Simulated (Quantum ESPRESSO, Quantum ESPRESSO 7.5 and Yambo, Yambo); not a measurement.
# Beyond one shot: TiO2 (1T monolayer)

How far does self-consistency move the gap of TiO2 (1T monolayer)?

Program: Quantum ESPRESSO 7.5 and Yambo 5.3.0. Level of theory: PBE and many-body steps on it, plane waves. Results are calculated unless marked as measured.

## (1) The starting structure

The cell holds 3 atoms: 1 Ti and 2 O. Its edges and angles: a = 2.989 Å, b = 2.989 Å, c = 14.000 Å, α = 90.0°, β = 90.0°, γ = 120.0°. Vacuum lies along c.

The structure was relaxed with PBE. The runs that relaxed it are not among those shown.

## (2) Empty states on the mesh, 9×9×1 mesh, 42 bands

This step: Quantum ESPRESSO 7.5; DFT, PBE, plane waves, norm-conserving pseudopotentials.

The sums over transitions need many empty states on a uniform mesh; this step solves for them.

pw.in reads:

```
&control
  calculation = 'nscf'
  prefix = 'x'
  outdir = 'o'
  pseudo_dir = 'pseudo'
/
&system
  ibrav = 0
  nat = 3
  ntyp = 2
  ecutwfc = 76.0
  nbnd = 42
  force_symmorphic = .true.
/
&electrons
  conv_thr = 1e-9
  electron_maxstep = 80
  diago_full_acc = .true.
  diago_thr_init = 5e-6
/
ATOMIC_SPECIES
  Ti 47.867 Ti.upf
  O 15.999 O.upf
CELL_PARAMETERS angstrom
  2.9888465691 0.0000000002 0.0000000000
  -1.4944232848 2.5884170568 0.0000000000
  0.0000000000 0.0000000000 14.0000000000
ATOMIC_POSITIONS crystal
  Ti 0.0000000000 0.0000000000 0.5000000000
  O 0.3333333333 0.6666666667 0.5687162186
  O 0.6666666667 0.3333333333 0.4312837814
K_POINTS automatic
  9 9 1 0 0 0
```

The run is started by

```bash
$ OMP_NUM_THREADS=1 mpirun -n 4 pw.x -nk 4 -in pw.in > pw.out
```

Log:

```text
Program PWSCF v.7.5 starts

     This program is part of the open-source Quantum ESPRESSO suite
     for quantum simulation of materials; please cite
         "P. Giannozzi et al., J. Phys.:Condens. Matter 21 395502 (2009);
         "P. Giannozzi et al., J. Phys.:Condens. Matter 29 465901 (2017);
         "P. Giannozzi et al., J. Chem. Phys. 152 154105 (2020);
     in publications or presentations arising from this work. More details at

     Atomic positions and unit cell read from directory:
     o/x.save/

     Message from routine setup:
[...]
25.1925  25.2682

          k =-0.0000 0.2566 0.0000 (  8168 PWs)   bands (ev):

[...]
14.1173  14.7359  15.7382  17.1881  17.7332  18.7242  18.8723  19.0133
    20.2050  20.6786  21.0003  21.1384  22.3560  22.6380  22.9554  23.2459
    23.4969  23.8800

          k =-0.0000 0.3849 0.0000 (  8178 PWs)   bands (ev):

     [... further k-points ...]

     highest occupied, lowest unoccupied level (ev):    -3.5135   -0.7337

     XML data file, pseudopotentials, collected wavefunctions

=------------------------------------------------------------------------------=
   JOB DONE.
=------------------------------------------------------------------------------=
```

Run time: 6.1 s. Hardware: 4 MPI ranks of Arm Neoverse V1, shared host; peak memory 0.43 GiB.

Numbers from this step:

```yaml
gap: 2.780 eV
k_of_the_valence_top: 0.1111, 0.2222, 0
k_of_the_conduction_bottom: 0, 0, 0
least_direct_gap: 2.928 eV
k_points_computed: 12
lowest_point_of_the_top_converged_band_above_the_valence_top: 26.04 eV
```

On this mesh the gap is 2.780 eV.

The density comes from a self-consistent run that is not shown.

## (3) Conversion and set-up

This step: Yambo 5.3.0; conversion and set-up on PBE, plane waves, norm-conserving pseudopotentials.

The states are converted to the many-body program's format and the q mesh is built.

The run is started by

```bash
$ (cd o/x.save; p2y > p2y.log; mv SAVE ../..); yambo > setup.log
```

Log:

```text
 Yambo, version 5.3.0

 [02] CORE Variables Setup
 =========================

  [02.01] Unit cells
  ==================

  Cell kind             :  HCP
  Atoms in the cell     :  Ti  O
  number of Ti atoms    :  1
  number of O  atoms    :  2

  List of atomic masses
  Mass of Ti    :  47.86700
  Mass of O     :  15.99900

  List of atomic coordinates    : [cc]
  Ti1       :   0.00000   0.00000  13.22808  order 1
  O1       : -0.59736E-09   3.2609       15.046      order 2
  O2       :   2.82405   1.63047  11.41012  order 3

[...]
K/Q-points units:
 rlu = crystal or reduced units; cc = cartesian coordinates; iku = interal k-units

 Q [ 1]         [rlu]:  0.000000  0.000000  0.000000
 Q [ 2]         [rlu]:  0.66075E-17  0.11111       0.0000
 Q [ 3]         [rlu]:  0.13215E-16  0.22222       0.0000
[...]
Q [ 8]         [rlu]:  0.111111  0.333333  0.000000
 Q [ 9]         [rlu]:  0.111111  0.444444  0.000000
 Q [10]         [rlu]:  0.222222  0.222222  0.000000
 Q [11]         [rlu]:  0.222222  0.333333  0.000000
 Q [12]         [rlu]:  0.333333  0.333333  0.000000

  [03.01] X indexes
  =================

   [03.01.01] Sigma indexes
   ========================

 [06] Game Over & Game summary
```

## (4) G0W0

G0W0 replaces the xc potential by the self-energy, built once from these orbitals. Only a window of levels is corrected, while the sums run over the empty bands that the input names.

This step: G0W0 on PBE, plane waves, norm-conserving pseudopotentials.

gw1.in reads:

```
HF_and_locXC
gw0
dyson
ppa
em1d
rim_cut
rim_w
RandQpts= 3000000
RandGvec= 100 RL
CUTGeo= "slab z"
RandGvecW= 9 RL
EXXRLvcs= 76 Ry
VXCRLvcs= 304 Ry
Chimod= "HARTREE"
% BndsRnXp
 1 | 42 |
%
NGsBlkXp= 5.5 Ry
% LongDrXp
 1 | 1 | 0 |
%
% GbndRnge
 1 | 42 |
%
DysSolver= "n"
ExtendOut
PPAPntXp= 27.21138 eV
% QPkrange
 1 | 12 | 7 | 17 |
%
```

The run is started by

```bash
$ OMP_NUM_THREADS=1 mpirun -n 4 yambo -F gw1.in -J gw1 -C gw1 > gw1.log
```

Log:

```text
 Yambo, version 5.3.0

 [02] CORE Variables Setup
 =========================

  [... cell, symmetries and grids as in the set-up ...]

  [02.05] Energies & Occupations
  ==============================

  [X] === General ===
  [X] Electronic Temperature                        :  0.000000  0.000000 [eV K]
  [X] Bosonic    Temperature                        :  0.000000  0.000000 [eV K]
  [X] Finite Temperature mode                       : no
  [X] El. density                                   :  0.22159E+24 [cm-3]
  [X] Fermi Level                                   : -3.513531 [eV]

  [X] === Gaps and Widths ===
  [X] Conduction Band Min                           :  2.779796 [eV]
  [X] Valence Band Max                              :  0.000000 [eV]
  [X] Filled Bands                                  :  12
  [X] Empty Bands                                   :   13   42
  [X] Direct Gap                                    :  2.928255 [eV]
  [X] Direct Gap localized at k                     :  1
  [X] Indirect Gap                                  :  2.779796 [eV]
  [X] Indirect Gap between kpts                     :   7   1
  [X] Last valence band width                       :  1.029361 [eV]
  [X] 1st conduction band width                     :  0.634218 [eV]

 [03] Transferred momenta grid and indexing
 ==========================================

 IBZ Q-points                                      :  12
 BZ  Q-points                                      :   81

 K/Q-points units:
 rlu = crystal or reduced units; cc = cartesian coordinates; iku = interal k-units

 Q [ 1]         [rlu]:  0.000000  0.000000  0.000000
 Q [ 2]         [rlu]:  0.66075E-17  0.11111       0.0000
 Q [ 3]         [rlu]:  0.13215E-16  0.22222       0.0000
 Q [ 4]         [rlu]:  0.19822E-16  0.33333       0.0000
 Q [ 5]         [rlu]:  0.26430E-16  0.44444       0.0000
 Q [ 6]         [rlu]:  0.111111  0.111111  0.000000
 Q [ 7]         [rlu]:  0.111111  0.222222  0.000000
 Q [ 8]         [rlu]:  0.111111  0.333333  0.000000
 Q [ 9]         [rlu]:  0.111111  0.444444  0.000000
 Q [10]         [rlu]:  0.222222  0.222222  0.000000
 Q [11]         [rlu]:  0.222222  0.333333  0.000000
 Q [12]         [rlu]:  0.333333  0.333333  0.000000

 [04] Coloumb potential Random Integration (RIM)
 ===============================================

 Performing RIM of v_slab

  [04.01] RIM initialization
  ==========================

  * Diagonal components only detected *

  8 x (sBL volume)        :  0.033518 [a.u.]
  sBZ random points       :  3000000
  Points outside the sBZ  :  24000829
  RL volume               :  0.339373 [a.u.]
  Integrated volume       :  0.339361 [a.u.]

  [04.02] RIM integrals
  =====================

  Gamma point sphere radius             :  0.033513 [a.u.]
  Points outside the sphere             :  2398884
  [Int_sBZ(q=0) 1/q^2]*(Vol_sBZ)^(-1/3) =:  7.312060
                                 should be <:  7.795600

  Summary of Coulomb integrals for non-metallic bands |Q|[au] RIM/Bare

  Q [1] 0.100000E-4 0.937973 * Q [2] 0.142726 0.924876
  Q [6] 0.247209 0.999043 * Q [3] 0.285453 1.006652
  Q [7] 0.377618 1.011878 * Q [4] 0.428179 1.011352
  Q [10] 0.494419 1.009933 * Q [8] 0.514607 1.009393
  Q [5] 0.570906 1.008027 * Q [11] 0.622130 1.006980
  Q [9] 0.654054 1.006364 * Q [12] 0.741628 1.005046
  Non-periodic chartesian directions : none
  Optical renormalization            :  26.45617 [au]
  Polarizability dimension           : length

 [05] Coloumb potential CutOffslab
 =================================

 Cut directionsZ
 Slab Cutoff:Z
 Symmetry test passed : yes

 [06] Dipoles
 ============

  [06.01] Setup: observables and procedures
  =========================================

 [07] Dynamic Dielectric Matrix (PPA)
 ====================================

 [WR./gw1//ndb.pp]---------------------------------------------------------------
  Brillouin Zone Q/K grids (IBZ/BZ)                :   12   81   12   81
  RL vectors                                       :  10333 [WF]
[...]
<11|nlXC|11> = -25.19171  0.13003E-17 <11|lXC|11> = -20.53864  0.13638E-29
 <12|nlXC|12> = -25.19173  0.34683E-17 <12|lXC|12> = -20.53866 -0.11801E-16
[...]
Corrections @ K [2] :  [eV]
[...]
Corrections @ K [3] :  [eV]
[...]
Corrections @ K [4] :  [eV]
[...]
Corrections @ K [5] :  [eV]
[...]
[... 6 further k-points ...]
  Corrections @ K [12] :  [eV]
[...]
<15|nlXC|15> = -13.15784 -0.10645E-17 <15|lXC|15> = -21.58330  0.50949E-31
 <16|nlXC|16> = -14.76620 -0.83452E-18 <16|lXC|16> = -22.93001 -0.35403E-16
 <17|nlXC|17> = -14.76607 -0.74315E-19 <17|lXC|17> = -22.92971 -0.18882E-15

  [08.01] Hartree-Fock occupations report
  =======================================

  [Hartree-Fock] === General ===
  [Hartree-Fock] Electronic Temperature             :  0.000000  0.000000 [eV K]
  [Hartree-Fock] Bosonic    Temperature             :  0.000000  0.000000 [eV K]
  [Hartree-Fock] Finite Temperature mode            : no
  [Hartree-Fock] El. density                        :  0.22159E+24 [cm-3]
  [Hartree-Fock] Fermi Level                        : -3.513531 [eV]

  [Hartree-Fock] === Gaps and Widths ===
  [Hartree-Fock] Conduction Band Min                :  10.66439 [eV]
  [Hartree-Fock] Valence Band Max                   : -4.801522 [eV]
  [Hartree-Fock] Filled Bands                       :  12
  [Hartree-Fock] Empty Bands                        :   13   42
  [Hartree-Fock] Direct Gap                         :  15.62561 [eV]
  [Hartree-Fock] Direct Gap localized at k          :  3
  [Hartree-Fock] Indirect Gap                       :  15.46591 [eV]
  [Hartree-Fock] Indirect Gap between kpts          :   1   5
  [Hartree-Fock] Last valence band width            :  1.463589 [eV]
  [Hartree-Fock] 1st conduction band width          :  0.850211 [eV]

 [09] Dyson equation: Newton solver
 ==================================

  [09.01] RIM-W interpolation
  ===========================

  [WARNING] RIM-W works only for 2D semiconductors with slab cutoff
  Found compatible q grid: 2D
  q_min[ 1 ]:  0.11111      0.38538E-11   0.0000     [rlu]
   0.111111  0.055556  0.000000 [iku]
  q_min[ 2 ]:  0.66075E-17  0.11111       0.0000     [rlu]
  -0.85852E-11  0.11111       0.0000     [iku]
  G-vectors :   9
  G-vectors loaded:   61
  Number of interpolated frequencies:  2

  Evaluating coefficients q = 0
  Evaluating coefficients q = 0

  [09.02] RIM-W integrals
  =======================

  8 x (sBL volume)        :  0.033518 [a.u.]
  sBZ random points       :  3000000
  Points outside the sBZ  :  24000829
  RL volume               :  0.339373 [a.u.]
  Integrated volume       :  0.339361 [a.u.]

  [09.03] RIM integrals
  =====================

  Comparison between head Wc = W - v averages: < Wc > [au] RIM-W/RIM

   < -Wc [Q = 1] > 0.192353E-1 0.154322E-4 * < -Wc [Q = 2] > 0.004434 0.004306
   < -Wc [Q = 3] > 0.924012E-3 0.909519E-3 * < -Wc [Q = 4] > 0.325585E-3 0.322417E-3
   < -Wc [Q = 5] > 0.148173E-3 0.147255E-3 * < -Wc [Q = 6] > 0.001313 0.001289
   < -Wc [Q = 7] > 0.453375E-3 0.448341E-3 * < -Wc [Q = 8] > 0.197543E-3 0.196212E-3
   < -Wc [Q = 9] > 0.100155E-3 0.996492E-4 * < -Wc [Q = 10] > 0.220292E-3 0.218721E-3
   < -Wc [Q = 11] > 0.115401E-3 0.114807E-3 * < -Wc [Q = 12] > 0.683190E-4 0.680159E-4

  Comparison between head Wc = W - v averages: < Wc > [au] RIM-W/RIM

   < -Wc [G = 1,G`=0] > 0.192353E-1 0.154322E-4 * < -Wc [G = 2,G`=0] >-0.001292 0.000000
   < -Wc [G = 3,G`=0] >-0.001292 0.000000 * < -Wc [G = 4,G`=0] > 0.574613E-4  0.00000
   < -Wc [G = 5,G`=0] > 0.574569E-4  0.00000 * < -Wc [G = 6,G`=0] > 0.907885E-5  0.00000
   < -Wc [G = 7,G`=0] > 0.908885E-5  0.00000 * < -Wc [G = 8,G`=0] >-0.943855E-5  0.00000
   < -Wc [G = 9,G`=0] >-0.943994E-5  0.00000

 [10] G0W0 (W PPA)
 =================

 [  GW  ] Bands range     :    1   42
 [GW/PPA] G damping       :  0.100000 [eV]

 QP @ state[ 1 ] K range:   1  12
 QP @ state[ 1 ] b range:   7  17

  Sc/G bands                                       :    1   42
  Sc/G damping                                     :  0.100000 ev
  Sc bands terminator                              : no
  Sx RL components                                 :   8203

  QP @ state[ 1 ] K range                          :   1  12
  QP @ state[ 1 ] b range                          :   7  17
  GF energies kind                                 : Perdew, Burke & Ernzerhof(X)+Perdew, Burke & Ernzerhof(C)
  GF WF`s kind                                     : Perdew, Burke & Ernzerhof(X)+Perdew, Burke & Ernzerhof(C)
  Xs energies kind                                 : Perdew, Burke & Ernzerhof(X)+Perdew, Burke & Ernzerhof(C)
  Xs WF`s kind                                     : Perdew, Burke & Ernzerhof(X)+Perdew, Burke & Ernzerhof(C)

 [14] Game Over & Game summary
```

This step gave:

```yaml
g0w0_gap_on_the_mesh: 5.360 eV
starting_gap_on_the_mesh: 2.780 eV
k_of_the_valence_top: 0.1111, 0.2222, 0
k_of_the_conduction_bottom: 0, 0, 0
least_direct_g0w0_gap_on_the_computed_points: 5.445 eV
z_at_the_valence_top: 0.7472
z_at_the_conduction_bottom: 0.7520
```

The gap on the mesh goes from 2.78 eV to 5.36 eV, a correction of +2.58 eV.

## (5) evGW0, cycle 1

This step: evGW0 on PBE, plane waves, norm-conserving pseudopotentials.

gw2.in, as its differences from gw1.in of step 4:

```diff
@@ -30 +30,2 @@
 %
+GfnQPdb= "E < ./gw1/ndb.QP"
```

The run is started by

```bash
$ OMP_NUM_THREADS=1 mpirun -n 4 yambo -F gw2.in -J gw2,gw1_W -C gw2 > gw2.log
```

Log:

```text
 Yambo, version 5.3.0

 [02] CORE Variables Setup
 =========================

  [... cell, symmetries and grids as in the set-up ...]

  [02.05] Energies & Occupations
  ==============================

  [X] === General ===
  [X] Electronic Temperature                        :  0.000000  0.000000 [eV K]
  [X] Bosonic    Temperature                        :  0.000000  0.000000 [eV K]
  [X] Finite Temperature mode                       : no
  [X] El. density                                   :  0.22159E+24 [cm-3]
  [X] Fermi Level                                   : -3.513531 [eV]

  [X] === Gaps and Widths ===
  [X] Conduction Band Min                           :  2.779796 [eV]
  [X] Valence Band Max                              :  0.000000 [eV]
  [X] Filled Bands                                  :  12
  [X] Empty Bands                                   :   13   42
  [X] Direct Gap                                    :  2.928255 [eV]
  [X] Direct Gap localized at k                     :  1
  [X] Indirect Gap                                  :  2.779796 [eV]
  [X] Indirect Gap between kpts                     :   7   1
  [X] Last valence band width                       :  1.029361 [eV]
  [X] 1st conduction band width                     :  0.634218 [eV]

 [03] Transferred momenta grid and indexing
 ==========================================

 IBZ Q-points                                      :  12
 BZ  Q-points                                      :   81

 K/Q-points units:
 rlu = crystal or reduced units; cc = cartesian coordinates; iku = interal k-units

 Q [ 1]         [rlu]:  0.000000  0.000000  0.000000
 Q [ 2]         [rlu]:  0.66075E-17  0.11111       0.0000
 Q [ 3]         [rlu]:  0.13215E-16  0.22222       0.0000
[...]
[G+QP] Direct Gap                                 :  5.444860 [eV]
  [G+QP] Direct Gap localized at k                  :  1
  [G+QP] Indirect Gap                               :  5.359802 [eV]
  [G+QP] Indirect Gap between kpts                  :   7   1
  [G+QP] Last valence band width                    :  1.199418 [eV]
  [G+QP] 1st conduction band width                  :  0.580601 [eV]

  [coarse-grid] Minimum Bare Gap        [ev]:  2.779796
  [coarse-grid] Minimum Gap Correction  [ev]:  2.580006

  Eqp @ K [ 1]
  -59.75609 -34.57144 -34.27491 -34.27491 -18.41009 -16.50869  -3.59420  -3.59419
  -3.866743 -0.814660 -0.084764 -0.085058  5.359802  5.360099  7.040185  9.816066
    9.81602  10.20544  10.91207  11.59928  13.62475  14.10236  15.66211  18.06675
  Eqp @ K [ 2]
[...]
Eqp @ K [ 3]
[...]
Eqp @ K [ 8]
[...]
Eqp @ K [ 9]
[...]
-3.061654 -1.392983 -1.392644 -1.199418  5.552306  6.682345  6.681775  9.172667
    9.17025  16.91963  17.32975  17.32975  17.58636  18.50897  18.50897  19.17111

 [08] Dipoles
 ============

  [08.01] Setup: observables and procedures
  =========================================

 [09] Dynamic Dielectric Matrix (PPA)
 ====================================

  Sc/G bands                                       :    1   42
  Sc/G damping                                     :  0.100000 ev
  Sc bands terminator                              : no
  Sx RL components                                 :   8203

  QP @ state[ 1 ] K range                          :   1  12
  QP @ state[ 1 ] b range                          :   7  17
  GF energies kind                                 : Perdew, Burke & Ernzerhof(X)+Perdew, Burke & Ernzerhof(C)+ E < ./gw1/ndb.QP + @E Fit
  GF WF`s kind                                     : Perdew, Burke & Ernzerhof(X)+Perdew, Burke & Ernzerhof(C)
  Xs energies kind                                 : Perdew, Burke & Ernzerhof(X)+Perdew, Burke & Ernzerhof(C)
  Xs WF`s kind                                     : Perdew, Burke & Ernzerhof(X)+Perdew, Burke & Ernzerhof(C)

 [16] Game Over & Game summary
```

Numbers from this step:

```yaml
quasiparticle_gap_on_the_mesh: 5.971 eV
gap_of_the_density_functional_on_the_mesh: 2.780 eV
k_of_the_valence_top: 0.1111, 0.2222, 0
k_of_the_conduction_bottom: 0, 0, 0
least_direct_quasiparticle_gap_on_the_computed_points: 6.049 eV
z_at_the_valence_top: 0.7526
z_at_the_conduction_bottom: 0.7960
```

Against G0W0 in Yambo (9×9×1 mesh, 42 bands, screening to 74.8 eV, Godby-Needs plasmon pole), the gap moves by +0.611 eV.

The program's own table gives 6.497 eV, which is too large where the input levels are shifted: this version takes Σc at the unshifted level E₀, yet steps from the shifted one. The value above is the Newton step from E₀, E₀ + Z(Σc + Σx − Vxc), rebuilt from the printed columns.

## (6) evGW0, cycle 2

The corrected levels of the last cycle go back in.

gw3.in, as its differences from gw2.in of step 5:

```diff
@@ -30,2 +30,2 @@
 %
-GfnQPdb= "E < ./gw1/ndb.QP"
+GfnQPdb= "E < ./gw2_fix/ndb.QP"
```

The run is started by

```bash
$ OMP_NUM_THREADS=1 mpirun -n 4 yambo -F gw3.in -J gw3,gw1_W -C gw3 > gw3.log
```

Log:

```text
 Yambo, version 5.3.0

 [02] CORE Variables Setup
 =========================

  [... cell, symmetries and grids as in the set-up ...]

  [02.05] Energies & Occupations
  ==============================

  [X] === General ===
  [X] Electronic Temperature                        :  0.000000  0.000000 [eV K]
  [X] Bosonic    Temperature                        :  0.000000  0.000000 [eV K]
  [X] Finite Temperature mode                       : no
  [X] El. density                                   :  0.22159E+24 [cm-3]
[...]
Sx RL components                                 :   8203

  QP @ state[ 1 ] K range                          :   1  12
  QP @ state[ 1 ] b range                          :   7  17
  GF energies kind                                 : Perdew, Burke & Ernzerhof(X)+Perdew, Burke & Ernzerhof(C)+ E < ./gw1/ndb.QP + @E Fit+ E < ./gw2_fix/
  GF WF`s kind                                     : Perdew, Burke & Ernzerhof(X)+Perdew, Burke & Ernzerhof(C)
  Xs energies kind                                 : Perdew, Burke & Ernzerhof(X)+Perdew, Burke & Ernzerhof(C)
  Xs WF`s kind                                     : Perdew, Burke & Ernzerhof(X)+Perdew, Burke & Ernzerhof(C)

 [16] Game Over & Game summary
```

This step gave:

```yaml
quasiparticle_gap_on_the_mesh: 6.101 eV
gap_of_the_density_functional_on_the_mesh: 2.780 eV
k_of_the_valence_top: 0.1111, 0.2222, 0
k_of_the_conduction_bottom: 0, 0, 0
least_direct_quasiparticle_gap_on_the_computed_points: 6.177 eV
```

Against the cycle before, the gap moves by +0.130 eV.

The program's own table gives 6.725 eV, which is too large where the input levels are shifted: this version takes Σc at the unshifted level E₀, yet steps from the shifted one. The value above is the Newton step from E₀, E₀ + Z(Σc + Σx − Vxc), rebuilt from the printed columns.

[end of part 1 of 2]

[Paths, hosts, dates, memory and timing lines, banners, echoed tables and standing remarks are left out of the program output.]

[Logs are printed without paths, hosts, clocks, repeated set-up lines and the standing remarks that a program may print on its own settings, such as how far it seeks lower states.]

[Runs of the session that timed out or met a known fault of the program may be left out.]

[Hosts, paths, dates, database ids (printed as entryN), source tags and the programs' standing remarks are cut or masked in the printed files.]
